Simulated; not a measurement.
## From contact to tunnelling in a linear Na chain

Wanted: the passage from contact to tunnelling in a linear Na chain.

Method: DFT PBE, plane waves, PAW; relaxation of a chain's period, in the first sound run; inputs show where later runs differ.

## 1. The starting structure

The cell holds 1 atom: 1 Na. Cell: a = 7.500 Å, b = 7.500 Å, c = 3.088 Å, α = 90.0°, β = 90.0°, γ = 90.0°. Vacuum lies along a and b. The structure's axis is c.

As a file:

```cif
data_structure
_symmetry_space_group_name_H-M 'P 1'
_symmetry_Int_Tables_number 1
_cell_length_a 7.5000
_cell_length_b 7.5000
_cell_length_c 3.0876
_cell_angle_alpha 90.000
_cell_angle_beta 90.000
_cell_angle_gamma 90.000
_cell_volume 173.68
loop_
_atom_site_label
_atom_site_type_symbol
_atom_site_fract_x
_atom_site_fract_y
_atom_site_fract_z
_atom_site_occupancy
Na1 Na 0.50000 0.50000 0.00000 1
```

## 2. Relaxation of atoms and period

Band widths follow the bond lengths, so the chain is relaxed first. The atoms and the third cell vector are free; the box across stays fixed as vacuum. Moments are seeded so that a magnetic state can form if it lies lower. A Fermi-Dirac smearing is set since the result may be a metal. The pressure printed is a third of the stress's trace over the whole box, vacuum included; only the stress along the axis is relaxed.

Input file input.yaml:

```yaml
crystal:
  lattice:
    - [7.5, 0.0, 0.0]
    - [0.0, 7.5, 0.0]
    - [0.0, 0.0, 3.0876]
  atoms:
    - { symbol: Na, position: [0.5, 0.5, 0.0], spin: 0.5 }
magnetization:
  spin_polarized: true
kpoints:
  mp_grid: { grid: [1, 1, 26] }
scf:
  occupations: { method: fermi_dirac, width: 0.05 }
hamiltonian:
  xc: pbe
relax:
  cell: { fix: [a, b, alpha, beta, gamma] }
  max_steps: 60
```

Command:

```bash
> dft run input.yaml --threads 4 --pin off --max-ram 8192MiB --backend cpu --events-out ev --progress --plain --runs-dir out
```

Numbers of over 12 decimals in the logs are rounded to 6 here.

The log of the run:

```text
Engine: dft, aarch64-unknown-linux-gnu
Pseudopotentials: kind: paw
Pseudopotential: Na, paw, valence charge 9, recommended cutoff 420 eV (normal), Na.paw
Functional definition: PBE
  parameter kappa = 0.804
  parameter beta = 0.066725
  exchange = pbe_x(kappa = kappa, mu = beta*pi^2/3)
  correlation = pbe_c(beta = beta)
Crystal: 1 atoms, lattice volume = 173.678 Å³
Basis set: ecut = 420 eV, 3395 PW (Γ), exchange–correlation on 108×108×48 points (8 copies of the dense FFT grid, shifted against one another)
Bands: 9, of which v1, the nominal top of the filled ones, is band 5 counted from 1 (4 counted from 0)
Symmetry: 16 space group operations
Space group: P4/mmm (ITA 123), of the structure as read, at distance tolerance 5.6e-5 Å
Magnetic group: BNS 123.339 (UNI 999), of the structure as read, at distance tolerance 5.6e-5 Å
k-points: 14 of 26
Non-local potential: Na, projectors of the file, l = 0: 3, l = 1: 2, l = 2: 1
PAW form: soft (Blöchl's): semilocal exchange-correlation on the pseudo side does not see the compensation charge
PAW one-centre angular grid: Na, 110 points (default); XC on 64 Gauss nodes
Initial density: superposition of atomic densities (neutral atoms: chi_scale 0, normalization atom)
Starting moments: Σ|m| = 0.5 μB on 1 of 1 site
Initial wavefunctions: pseudopotential atomic-orbital guess
Functional: x = pbe(κ = 0.804, μ = 0.219515), c = pbe(β = 0.066725)
iter 1 solved again at ethr=1.01e-4 eV; its pass at ethr=3.10e-3 eV (dr2=9.09e-3 eV) is discarded
SCF iter   1: F=—  HF=-1485.818323 eV  |F-HF|=—  |Δ(HF+E_count)|=         —  Δρ=1.68e-2 (↑1.68e-2 ↓1.58e-2)  dr2=9.38e-3  dr2_m=4.23e-1  M=0.015 μB ∫|m|=0.032 μB  β_m=0.30  ethr=1.01e-4  ⟨swp⟩=1.1  Hψ=2021  notcnv=0
preconditioner: auto → none  [insulator: Δε(μ)=0.205 eV  Ē_g=4.126 eV  σ=0.050 eV  W_gap=0.77  n_scr=8 (ndim 8)  ℏωp=2.8 eV  f_vac=0.529  D(μ)=0.36/eV (n_scr^D=0)  ε∞_Penn≈1.5]
SCF iter   2: F=—  HF=-1485.868448 eV  |F-HF|=—  |Δ(HF+E_count)|=   5.01e-2  Δρ=1.18e-2 (↑1.18e-2 ↓1.14e-2)  dr2=4.63e-3  dr2_m=2.14e-1  M=0.011 μB ∫|m|=0.023 μB  β_m=0.30  ethr=1.01e-4  ⟨swp⟩=2.5  Hψ=379  notcnv=0
SCF iter   3: F=—  HF=-1485.895739 eV  |F-HF|=—  |Δ(HF+E_count)|=   2.73e-2  Δρ=8.40e-3 (↑8.12e-3 ↓8.40e-3)  dr2=1.22e-4  dr2_m=1.09e-1  M=0.007 μB ∫|m|=0.017 μB  β_m=0.30  ethr=5.15e-5  ⟨swp⟩=2.0  Hψ=433  notcnv=0
SCF iter   4: F=—  HF=-1485.907957 eV  |F-HF|=—  |Δ(HF+E_count)|=   1.22e-2  Δρ=5.91e-3 (↑5.87e-3 ↓5.91e-3)  dr2=7.17e-6  dr2_m=5.52e-2  M=0.005 μB ∫|m|=0.012 μB  β_m=0.30  ethr=1.36e-6  ⟨swp⟩=2.0  Hψ=366  notcnv=0
SCF iter   5: F=—  HF=-1485.914122 eV  |F-HF|=—  |Δ(HF+E_count)|=   6.16e-3  Δρ=4.20e-3 (↑4.20e-3 ↓4.19e-3)  dr2=1.98e-6  dr2_m=2.80e-2  M=0.004 μB ∫|m|=0.009 μB  β_m=0.30  ethr=7.96e-8  ⟨swp⟩=2.0  Hψ=381  notcnv=0
SCF iter   6: F=—  HF=-1485.917242 eV  |F-HF|=—  |Δ(HF+E_count)|=   3.12e-3  Δρ=2.99e-3 (↑2.99e-3 ↓2.99e-3)  dr2=1.75e-8  dr2_m=1.43e-2  M=0.003 μB ∫|m|=0.007 μB  β_m=0.30  ethr=2.20e-8  ⟨swp⟩=2.2  Hψ=386  notcnv=0
Mixer restart at iter 6: flushing history
spin-set hold released at iteration 6 (site moments contracting): the magnetisation degrees of freedom join the quasi-Newton model from the next iteration; the mixer history was flushed
SCF iter   7: F=—  HF=-1485.918821 eV  |F-HF|=—  |Δ(HF+E_count)|=   1.58e-3  Δρ=2.14e-3 (↑2.14e-3 ↓2.14e-3)  dr2=7.90e-9  dr2_m=7.26e-3  M=0.002 μB ∫|m|=0.005 μB  β_m=0.65  ethr=1.95e-10  ⟨swp⟩=3.0  Hψ=507  notcnv=0
SCF iter   8: F=—  HF=-1485.920456 eV  |F-HF|=—  |Δ(HF+E_count)|=   1.63e-3  Δρ=2.37e-5 (↑2.37e-5 ↓2.34e-5)  dr2=2.87e-9  dr2_m=8.82e-7  M=0.000 μB ∫|m|=0.000 μB  β_m=0.82  ethr=8.78e-11  ⟨swp⟩=4.7  Hψ=636  notcnv=0
SCF iter   9: F=—  HF=-1485.920457 eV  |F-HF|=—  |Δ(HF+E_count)|=   9.67e-7  Δρ=5.75e-6 (↑5.31e-6 ↓5.75e-6)  dr2=6.75e-10  dr2_m=4.84e-8  M=0.000 μB ∫|m|=0.000 μB  β_m=0.91  ethr=3.19e-11  ⟨swp⟩=3.6  Hψ=637  notcnv=0
SCF iter  10: F=—  HF=-1485.920457 eV  |F-HF|=—  |Δ(HF+E_count)|=   1.40e-7  Δρ=7.45e-7 (↑7.45e-7 ↓6.25e-7)  dr2=1.15e-9  dr2_m=1.64e-10  M=0.000 μB ∫|m|=0.000 μB  β_m=0.77  ethr=7.50e-12  ⟨swp⟩=3.5  Hψ=632  notcnv=0
SCF iter  11: F=—  HF=-1485.920457 eV  |F-HF|=—  |Δ(HF+E_count)|=  4.40e-10  Δρ=2.41e-7 (↑2.32e-7 ↓2.41e-7)  dr2=3.89e-12  dr2_m=8.68e-11  M=0.000 μB ∫|m|=0.000 μB  β_m=0.88  ethr=7.50e-12  ⟨swp⟩=3.0  Hψ=591  notcnv=0
SCF iter  12: F=-1485.920457 eV  HF=-1485.920457 eV  |F-HF|=2.30e-11  |Δ(HF+E_count)|=   1.74e-9  Δρ=2.15e-8 (↑2.05e-8 ↓2.15e-8)  dr2=9.20e-15  dr2_m=6.97e-13  M=0.000 μB ∫|m|=0.000 μB  ethr=1.00e-12  ⟨swp⟩=2.5  Hψ=506  notcnv=0
WARN: the starting moments were not kept: the SCF closed with an absolute magnetisation of 1.1e-6 μB, where they sum to 0.5 μB in size (1 site). That is at most 0.1 of that sum. Measured as dr2_m measures the in/out step, that magnetisation stands 1.2e-13 eV from none, at or under the dr2_threshold of 1.0e-7 eV: it is no larger than a step whose dr2_m would equal this threshold. The system may hold no moment; this SC [...]
SCF 1 converged in 12 iterations: F = -1485.920457 eV  dr2 = 9.20e-15
  greatest PAW one-centre occupation: 0.999 electrons in one spin orbital (limit 2), on the Na atom at site 0 (counted from 0), in its partial waves of l = 0
relax step   1: F+E_penalty+E_count = -1485.92045712 eV  Δ(F+E_penalty+E_count) = +0.000e0 eV  max|allowed force component| = 0.000e0 eV/Å  Δτ_max = 0.0000 Å  P = -0.059 GPa  Ω = 173.678 Å³  fix = [a, b, alpha, beta, gamma]  reactions: a -0.377, b -0.377 GPa  (12 SCF iters, dr2 threshold 1.00e-7 eV, accepted)
Crystal: 1 atoms, lattice volume = 175.344 Å³
Basis set: ecut = 420 eV, 3435 PW (Γ), exchange–correlation on 108×108×48 points (8 copies of the dense FFT grid, shifted against one another)
Initial density: handed on by an earlier stage of this run
Starting moments: Σ|m| = 0.5 μB on 1 of 1 site; this step starts from the density that it was given
Initial wavefunctions: those handed on with the density
iter 1 solved again at ethr=8.76e-8 eV; its pass at ethr=3.10e-3 eV (dr2=7.88e-6 eV) is discarded
SCF iter   1: F=—  HF=-1485.926026 eV  |F-HF|=—  |Δ(HF+E_count)|=         —  Δρ=1.51e-4 (↑1.51e-4 ↓1.38e-4)  dr2=5.59e-6  dr2_m=3.31e-5  M=-0.000 μB ∫|m|=0.001 μB  β_m=0.30  ethr=8.76e-8  ⟨swp⟩=3.2  Hψ=2247  notcnv=0
preconditioner: auto → none  [insulator: Δε(μ)=0.297 eV  Ē_g=4.081 eV  σ=0.050 eV  W_gap=0.90  n_scr=8 (ndim 8)  ℏωp=2.8 eV  f_vac=0.553  D(μ)=0.28/eV (n_scr^D=0)  ε∞_Penn≈1.5]
[...]
preconditioner: auto → none  [insulator: Δε(μ)=0.256 eV  Ē_g=3.830 eV  σ=0.050 eV  W_gap=0.86  n_scr=8 (ndim 8)  ℏωp=2.7 eV  f_vac=0.540  D(μ)=0.41/eV (n_scr^D=0)  ε∞_Penn≈1.5]
SCF iter   2: F=—  HF=-1485.939561 eV  |F-HF|=—  |Δ(HF+E_count)|=   9.26e-4  Δρ=7.61e-5 (↑7.61e-5 ↓7.61e-5)  dr2=1.10e-5  dr2_m=7.36e-13  M=-0.000 μB ∫|m|=0.000 μB  β_m=0.34  ethr=2.02e-6  ⟨swp⟩=1.9  Hψ=358  notcnv=0
SCF iter   3: F=—  HF=-1485.942366 eV  |F-HF|=—  |Δ(HF+E_count)|=   2.80e-3  Δρ=4.71e-5 (↑4.71e-5 ↓4.71e-5)  dr2=1.10e-5  dr2_m=3.60e-13  M=-0.000 μB ∫|m|=0.000 μB  β_m=0.49  ethr=1.22e-7  ⟨swp⟩=2.4  Hψ=372  notcnv=0
SCF iter   4: F=—  HF=-1485.945035 eV  |F-HF|=—  |Δ(HF+E_count)|=   2.67e-3  Δρ=2.67e-5 (↑2.67e-5 ↓2.66e-5)  dr2=1.48e-5  dr2_m=1.72e-13  M=-0.000 μB ∫|m|=0.000 μB  β_m=0.75  ethr=1.22e-7  ⟨swp⟩=2.3  Hψ=368  notcnv=0
SCF iter   5: F=—  HF=-1485.946833 eV  |F-HF|=—  |Δ(HF+E_count)|=   1.80e-3  Δρ=1.03e-5 (↑1.03e-5 ↓1.03e-5)  dr2=5.87e-6  dr2_m=9.49e-14  M=-0.000 μB ∫|m|=0.000 μB  β_m=0.87  ethr=1.22e-7  ⟨swp⟩=2.1  Hψ=364  notcnv=0
SCF iter   6: F=—  HF=-1485.947088 eV  |F-HF|=—  |Δ(HF+E_count)|=   2.55e-4  Δρ=4.49e-6 (↑4.49e-6 ↓4.49e-6)  dr2=1.44e-6  dr2_m=1.32e-14  M=-0.000 μB ∫|m|=0.000 μB  β_m=0.82  ethr=6.52e-8  ⟨swp⟩=1.9  Hψ=332  notcnv=0
SCF iter   7: F=—  HF=-1485.947092 eV  |F-HF|=—  |Δ(HF+E_count)|=   4.73e-6  Δρ=2.53e-6 (↑2.53e-6 ↓2.52e-6)  dr2=4.36e-7  dr2_m=3.38e-14  M=-0.000 μB ∫|m|=0.000 μB  β_m=0.91  ethr=1.60e-8  ⟨swp⟩=1.6  Hψ=270  notcnv=0
SCF iter   8: F=—  HF=-1485.947093 eV  |F-HF|=—  |Δ(HF+E_count)|=   7.52e-7  Δρ=9.23e-7 (↑9.18e-7 ↓9.23e-7)  dr2=4.27e-8  dr2_m=8.62e-14  M=-0.000 μB ∫|m|=0.000 μB  β_m=0.95  ethr=4.85e-9  ⟨swp⟩=1.6  Hψ=270  notcnv=0
SCF iter   9: F=—  HF=-1485.947093 eV  |F-HF|=—  |Δ(HF+E_count)|=   1.32e-7  Δρ=2.81e-7 (↑2.79e-7 ↓2.81e-7)  dr2=5.85e-9  dr2_m=4.32e-14  M=0.000 μB ∫|m|=0.000 μB  β_m=0.98  ethr=4.75e-10  ⟨swp⟩=1.7  Hψ=272  notcnv=0
SCF iter  10: F=—  HF=-1485.947093 eV  |F-HF|=—  |Δ(HF+E_count)|=   2.85e-8  Δρ=1.69e-7 (↑1.69e-7 ↓1.69e-7)  dr2=2.06e-9  dr2_m=1.23e-14  M=-0.000 μB ∫|m|=0.000 μB  β_m=0.99  ethr=6.50e-11  ⟨swp⟩=1.6  Hψ=270  notcnv=0
SCF iter  11: F=—  HF=-1485.947093 eV  |F-HF|=—  |Δ(HF+E_count)|=   2.92e-9  Δρ=1.34e-8 (↑1.34e-8 ↓1.32e-8)  dr2=1.49e-11  dr2_m=3.57e-16  M=-0.000 μB ∫|m|=0.000 μB  β_m=0.93  ethr=2.29e-11  ⟨swp⟩=1.6  Hψ=270  notcnv=0
SCF iter  12: F=—  HF=-1485.947181 eV  |F-HF|=—  |Δ(HF+E_count)|=   8.81e-5  Δρ=3.36e-7 (↑3.36e-7 ↓3.36e-7)  dr2=3.71e-9  dr2_m=6.65e-18  M=-0.000 μB ∫|m|=0.000 μB  β_m=0.93  ethr=1.00e-12  ⟨swp⟩=6.8  Hψ=918  notcnv=0
SCF iter  13: F=—  HF=-1485.947181 eV  |F-HF|=—  |Δ(HF+E_count)|=  8.18e-10  Δρ=3.34e-7 (↑3.34e-7 ↓3.34e-7)  dr2=3.69e-9  dr2_m=3.52e-17  M=-0.000 μB ∫|m|=0.000 μB  β_m=0.61  ethr=1.00e-12  ⟨swp⟩=1.5  Hψ=266  notcnv=0
SCF iter  14: F=—  HF=-1485.947181 eV  |F-HF|=—  |Δ(HF+E_count)|=   4.56e-9  Δρ=3.27e-7 (↑3.27e-7 ↓3.27e-7)  dr2=3.57e-9  dr2_m=1.15e-15  M=-0.000 μB ∫|m|=0.000 μB  β_m=0.39  ethr=1.00e-12  ⟨swp⟩=1.6  Hψ=270  notcnv=0
SCF iter  15: F=—  HF=-1485.947181 eV  |F-HF|=—  |Δ(HF+E_count)|=   6.07e-9  Δρ=3.38e-7 (↑3.38e-7 ↓3.38e-7)  dr2=3.79e-9  dr2_m=7.64e-16  M=-0.000 μB ∫|m|=0.000 μB  β_m=0.21  ethr=1.00e-12  ⟨swp⟩=1.6  Hψ=270  notcnv=0
SCF iter  16: F=—  HF=-1485.947181 eV  |F-HF|=—  |Δ(HF+E_count)|=   5.71e-8  Δρ=2.18e-7 (↑2.18e-7 ↓2.18e-7)  dr2=1.57e-9  dr2_m=2.11e-14  M=0.000 μB ∫|m|=0.000 μB  β_m=0.22  ethr=1.00e-12  ⟨swp⟩=2.3  Hψ=288  notcnv=0
SCF iter  17: F=—  HF=-1485.947181 eV  |F-HF|=—  |Δ(HF+E_count)|=  1.53e-10  Δρ=2.17e-7 (↑2.17e-7 ↓2.17e-7)  dr2=1.53e-9  dr2_m=1.59e-14  M=0.000 μB ∫|m|=0.000 μB  β_m=0.20  ethr=1.00e-12  ⟨swp⟩=1.5  Hψ=266  notcnv=0
SCF iter  18: F=—  HF=-1485.947181 eV  |F-HF|=—  |Δ(HF+E_count)|=   1.63e-8  Δρ=1.70e-7 (↑1.70e-7 ↓1.70e-7)  dr2=9.70e-10  dr2_m=3.67e-14  M=0.000 μB ∫|m|=0.000 μB  β_m=0.28  ethr=1.00e-12  ⟨swp⟩=1.9  Hψ=276  notcnv=0
SCF iter  19: F=—  HF=-1485.947181 eV  |F-HF|=—  |Δ(HF+E_count)|=   2.20e-8  Δρ=3.54e-8 (↑3.54e-8 ↓3.50e-8)  dr2=3.11e-11  dr2_m=7.78e-14  M=0.000 μB ∫|m|=0.000 μB  β_m=0.64  ethr=1.00e-12  ⟨swp⟩=2.8  Hψ=327  notcnv=0
SCF iter  20: F=-1485.947181 eV  HF=-1485.947181 eV  |F-HF|=2.78e-10  |Δ(HF+E_count)|=   1.72e-9  Δρ=8.90e-9 (↑8.72e-9 ↓8.90e-9)  dr2=1.89e-13  dr2_m=1.74e-14  M=0.000 μB ∫|m|=0.000 μB  ethr=1.00e-12  ⟨swp⟩=3.2  Hψ=866  notcnv=0
the starting moments were not kept: the SCF closed with an absolute magnetisation of 1.6e-8 μB, where they sum to 0.5 μB in size (1 site). That is at most 0.1 of that sum. Measured as dr2_m measures the in/out step, that magnetisation stands 2.7e-16 eV from none, at or under the dr2_threshold of 1.0e-11 eV: it is no larger than a step whose dr2_m would equal this threshold.
SCF 6 converged in 20 iterations: F = -1485.947181 eV  dr2 = 1.89e-13
relax step   6: F+E_penalty+E_count = -1485.94718147 eV  Δ(F+E_penalty+E_count) = -2.376e-4 eV  max|allowed force component| = 0.000e0 eV/Å  Δτ_max = 0.0000 Å  P = -0.236 GPa  Ω = 189.541 Å³  fix = [a, b, alpha, beta, gamma]  reactions: a -0.359, b -0.359 GPa  stress off target by 1.18e-2 GPa on what of the cell is left free  SCF on the basis re-selected at this cell (its energy is not comparable with the rows above)  (20 SCF iters)
basis re-selected at this cell: Δ(F+E_penalty+E_count) = -2.376e-4 eV, ΔP = +0.004 GPa vs the last step (what re-selecting the basis moved, of the pressure what is left beyond the Pulay correction that the steps carried, after the strain that the cell walked since its last selection, with what the two solves' SCF thresholds leave and, on support functions, any second-order correction that the steps lacked; it is no measure of the basis error at this ecutwfc). This SCF's stress stands 1.18e-2 GPa from its target on what of the cell is left free (relax.cell.stress_tol is 5.00e-2 GPa) and its largest allowed force component is 0.00e0 eV/Å (relax.f_tol is 1.00e-2 eV/Å): [rest of the remark cut]
SCF converged after 20 iterations
Magnetization: 0.0000 μB (4.5000 up, 4.5000 down)
Absolute magnetization: 0.0000 μB (∫|ρ↑−ρ↓|, with the PAW one-centre terms)
Spin contamination: 0.0000 ħ² per cell (⟨S²⟩ above its minimum at these occupations)
Per-site moments (μB) at R_I (Å): [(6.916776906735926e-10, 1.389965)]
Free energy (F): -1485.947181 eV
Harris-Foulkes:  -1485.947181 eV  (|F-HF|=2.78e-10)
Internal energy: -1485.943128 eV  (E = F + TS)
E sigma→0 (E₀):  -1485.945155 eV
Entropy (-TS):   -0.004054 eV (-4.054 meV/atom)
Fermi energy:    -2.214252 eV
--- Per-component energies (eV) ---
  E_band       = -279.715673
  E_kinetic    = 119.350083
  E_local      = -1979.769396  (includes V_loc(G=0)·N_el)
  E_nonlocal   = 115.023983
  E_hartree    = 776.922708
  E_xc         = -37.435591
  E_vxc        = -48.057184  (∫ρ·V_xc dr)
  E_paw        = -263.225140  (= ΣΔE_a)
  E_vpaw       = -40.108540  (= ΣTr[D̂ρ^β])
  E_aug_tail   = -0.000032  (compensation charges beyond the density's cutoff)
  E_ewald      = -216.809742
  E_smearing   = -0.004054  (= −TS)
  E_closure    = -0.000000  (closes the sum)
  Σ components = -1485.947181   (vs F -1485.947181, Δ=0.00e0)
--- Forces (eV/Å), atoms counted from 1 ---
  atom   1  Na     0.00000000     0.00000000     0.00000000
  max |Σ_I F_I| component: 0.00e0 eV/Å
--- Stress (GPa, compression-positive) ---
       -0.359217       0.000000       0.000000
        0.000000      -0.359217       0.000000
        0.000000       0.000000       0.011794
  P = ⅓ Tr σ = -0.2355 GPa (-2.355 kbar)
--- Relaxed structure (5 steps of the walk, 5 accepted, 1 SCFs on fresh bases) ---
  F+E_penalty+E_count = -1485.94718147 eV   max|allowed force component| = 0.000e0 eV/Å   (the final SCF, on the basis selected at the relaxed cell)
  cell:  # Å, volume = 189.5407 Å³
    - [7.5, 0.0, 0.0]
    - [0.0, 7.5, 0.0]
    - [0.0, 0.0, 3.369613]
  atoms:
    - { symbol: Na, position: [0.5, 0.5, 0.0] }
```

Wall time 5.9 s (4 threads of Arm Neoverse V1, shared host); peak memory 0.39 GiB; 22 s of CPU time.

Relaxation path:

```
step  energy less that of the first step (eV)  largest force component (eV/Å)  pressure (GPa)  volume (Å³)
   1                                   0.0000                          0.0000           -0.06       173.68
   2                                  -0.0056                          0.0000           -0.08       175.34
   3                                  -0.0233                          0.0000           -0.18       183.81
   4                                  -0.0264                          0.0000           -0.23       188.57
   5                                  -0.0265                          0.0000           -0.24       189.54
  6*                                  -0.0267                          0.0000           -0.24       189.54
```

Relaxation steps marked * repeat the geometry before them on a plane-wave basis chosen anew for their cell, so energy and pressure can jump there.

```
cell as run  before  after  change
      c (Å)   3.088  3.370  +9.1 %
```

The relaxed structure:

```
Na
1.0
     7.50000    0.00000    0.00000
     0.00000    7.50000    0.00000
     0.00000    0.00000    3.36961
Na
1
Direct
  0.50000 0.50000 0.00000
```

Numbers from this step:

```yaml
energy_at_zero_smearing: -1485.9452 eV
cell_length_along_the_wire: 3.370 Å
```

The cell's length comes to 3.370 Å with no moment.

(Part 1 of 5 ends here.)

[Logs are printed without paths, hosts, clocks, repeated set-up lines and the standing remarks that a program may print on its own settings, such as how far it seeks lower states.]

[Hosts, paths, dates, database ids (printed as entryN), source tags and the programs' standing remarks are cut or masked in the printed files.]
